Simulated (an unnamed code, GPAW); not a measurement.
# Geometry or basis: what sets the conductance of an Ir chain with an Ag atom bridging one bond, part 4 of 4

Aim: the conductance of an Ir chain with an Ag atom bridging one bond after relaxation, and whether geometry, basis or functional moves it most.

GPAW 26.7.0 and the unnamed code; unnamed-code plane waves; relaxation of the junction with the lead ends held (the session's first sound run).

So far, transmission at the Fermi level (one spin): step 3 (plane waves, PBE) 3.22; step 5 (GPAW, szp: basis = "szp(dzp)", PBE, GPAW) 3.24; step 6 (minimal basis, PBE, GPAW) 3.24; step 7 (RPBE in the dzp basis: xc = "RPBE") 3.22; step 8 (the structure as built: geometry = "as built", PBE, GPAW) 5.14.

### Step 11. SCF mesh 1×1×1, potential alignment off, grid spacing 0.14

The SCF mesh sets the Fermi level of the repeated cell. Without the shift, lead and junction are matched by their Fermi levels alone. The real-space grid carries density and potential; a coarse one breaks translation symmetry along the lead and scatters electrons that should pass.

This step: GPAW LCAO, PAW setups; Landauer transmission from Green's functions with principal layers (ASE), zero bias (GPAW 26.7.0).

Contents of run.py:

```python
import json
import numpy as np
from ase import Atoms
from ase.transport.calculators import TransportCalculator
from gpaw import GPAW, FermiDirac
from gpaw.lcao.tools import get_lcao_hamiltonian
from scipy.linalg import eigh

# The junction with lead layers at both ends, along the third cell vector
device = Atoms(
    ['Ir', 'Ir', 'Ir', 'Ir', 'Ir', 'Ir', 'Ir', 'Ir', 'Ag', 'Ir', 'Ir', 'Ir', 'Ir', 'Ir', 'Ir', 'Ir', 'Ir'],
    positions=[
        [4.50000, 4.50000, 1.15000],
        [4.50000, 4.50000, 3.45000],
        [4.50000, 4.50000, 5.75000],
        [4.50000, 4.50000, 8.05000],
        [4.50000, 4.50000, 10.35000],
        [4.50000, 4.50000, 12.65000],
        [4.66025, 4.03587, 15.01513],
        [4.50599, 4.81749, 17.27581],
        [6.85927, 4.72873, 18.48815],
        [4.57271, 4.20388, 19.72356],
        [4.55015, 4.99212, 21.98637],
        [4.50000, 4.50000, 24.35000],
        [4.50000, 4.50000, 26.65000],
        [4.50000, 4.50000, 28.95000],
        [4.50000, 4.50000, 31.25000],
        [4.50000, 4.50000, 33.55000],
        [4.50000, 4.50000, 35.85000]],
    cell=[[9.0, 0.0, 0.0], [0.0, 9.0, 0.0], [0.0, 0.0, 37.0]],
    pbc=True)

# One principal layer of the lead: the first 5 atoms of the device
lead = Atoms(
    ['Ir', 'Ir', 'Ir', 'Ir', 'Ir'],
    positions=[
        [4.50000, 4.50000, 1.15000],
        [4.50000, 4.50000, 3.45000],
        [4.50000, 4.50000, 5.75000],
        [4.50000, 4.50000, 8.05000],
        [4.50000, 4.50000, 10.35000]],
    cell=[[9.0, 0.0, 0.0], [0.0, 9.0, 0.0], [0.0, 0.0, 11.5]],
    pbc=True)

settings = dict(mode='lcao', basis='dzp', xc='PBE', h=0.14,
                occupations=FermiDirac(0.1), maxiter=250,
                mixer=dict(beta=0.1, nmaxold=8, weight=100.0),
                convergence=dict(density=0.0001))
energies = np.arange(-2, 2 + 1e-9, 0.025)
eta = 0.0001
n1, n2 = 1, 1
# k and -k transmit alike, so half of the mesh across the current serves
mesh = [(i, j) for i in range(n1) for j in range(n2) if (i, j) <= (-i % n1, -j % n2)]
weights = np.array([1 if (i, j) == (-i % n1, -j % n2) else 2 for i, j in mesh]) / (n1 * n2)

# [... helper functions left out ...]
fermi_lead = ground_state(lead, (1, 1, 10), 'lead.txt')
fermi_device = ground_state(device, (1, 1, 1), 'device.txt')
# [... loop over the mesh left out, but for ...]
        # Lead and device are aligned by their Fermi levels alone
        shift = 0.0
# [...]
kT = 8.617333e-5 * 300
bias = [0.1, 0.2, 0.5, 1.0, 1.5, 2.0]
# [... integrals and printing left out ...]
```

Command:

```console
> OMP_NUM_THREADS=1 OPENBLAS_NUM_THREADS=1 python run.py
```

Log:

```text
basis functions: device 459, principal layer 135
Fermi level: lead -3.8818 eV, device -3.6766 eV; lead shifted by 0.0000 eV
largest coupling past the next layer 1.48e-06 eV, largest misfit of the first layer 0.182 eV
  E-E_F (eV)   T (one spin)  channels
    -2.000    1.9279e+00    4.0000
    -1.975    1.9603e+00    4.0000
    -1.950    1.9967e+00    4.0000
    -1.925    2.0334e+00    4.0000
    -1.900    2.0683e+00    4.0000
    -1.875    2.1002e+00    4.0000
    -1.850    2.1302e+00    4.0000
    -1.825    2.1582e+00    4.0000
    -1.800    2.1855e+00    4.0000
    -1.775    2.2132e+00    4.0000
    -1.750    2.2419e+00    4.0000
    -1.725    2.2707e+00    4.0000
    -1.700    2.3026e+00    4.0000
    -1.675    2.3358e+00    4.0000
    -1.650    2.3705e+00    4.0000
    -1.625    2.4068e+00    4.0000
[...]
1.825    9.9837e-01    3.0000
     1.850    9.9354e-01    3.0000
     1.875    9.8629e-01    3.0000
     1.900    9.7512e-01    3.0000
     1.925    9.5435e-01    3.0000
     1.950    9.1972e-01    1.0000
     1.975    9.1624e-01    1.0000
     2.000    9.1548e-01    1.0000
conductance at 300 K: 3.1648 G0 a cell; thermopower 10.22 uV/K
current from the zero-bias T(E) at 0.1 V: 24.373 uA
current from the zero-bias T(E) at 0.2 V: 47.992 uA
current from the zero-bias T(E) at 0.5 V: 116.72 uA
current from the zero-bias T(E) at 1.0 V: 244.24 uA
current from the zero-bias T(E) at 1.5 V: 377.58 uA
current from the zero-bias T(E) at 2.0 V: 494.56 uA
```

The run finished with changed settings (scf_mesh = [1, 1, 1], align = false and h = 0.14); it serves as a test.

Side by side:

```csv
quantity,this run,sound run,difference
conductance (G₀),3.1648,3.1948,-0.0300
largest coupling past the next principal layer (eV),1.484e-6,1.484e-6,-5.6e-11
largest misfit of the first principal layer (eV),0.18227,0.099031,0.0832
shift that aligns the lead (eV),0,-0.0034515,0.00345
transmission at the Fermi level (one spin),3.2179,3.2303,-0.0124
```

One result that differs is the largest misfit of the first principal layer, 0.182 eV against 0.0990 eV.

### Step 12. Summary of results

```json
{
  "conductance": "3.19 G₀",
  "transmission at the Fermi level, mean of the spins": "3.23"
}
```

In the dzp basis the junction conducts 3.19 G₀ at 300 K, with T = 3.23 a spin at the Fermi level; the sz basis reaches that conductance within 10 %. Relaxation moved atoms by up to 0.50 Å and took the conductance from 4.89 to 3.19 G₀, as a ratio a larger change than the step from dzp to the minimal basis. Plane waves (PBE) give T = 3.22 there. At the Fermi level the three most open eigenchannels pass 0.99, 0.96 and 0.94. Measured against the first run (pw-pbe), the nearest curve is that of dzp-RPBE (r.m.s. 0.13) and the farthest that of asbuilt (1.0). Wall time: 78 s (pw-pbe), on a shared host; the plane-wave run used 4 threads. The leads kept an estimated spacing and the cell its length, so the junction may be under some tension or compression. The run had no spin polarisation, so a magnetic state, which chains and small molecules with open shells often have, wasn't tested. Spin-orbit coupling is left out, which matters for the heavy atoms here. An evenly spaced straight chain is an idealisation: free chains tend to dimerise, zigzag or, where a band edge lies near the Fermi level, turn magnetic. The currents use the zero-bias T(E) throughout, which holds only while the bias is small against the distance to the nearest feature. The thermopower isn't quoted: it samples T(E) farther from the Fermi level than the conductance does, and the energy grid wasn't tested for it.

[Logs are printed without paths, hosts, clocks, repeated set-up lines and the standing remarks that a program may print on its own settings, such as how far it seeks lower states.]

[Hosts, paths, dates, database ids (printed as entryN), source tags and the programs' standing remarks are cut or masked in the printed files.]
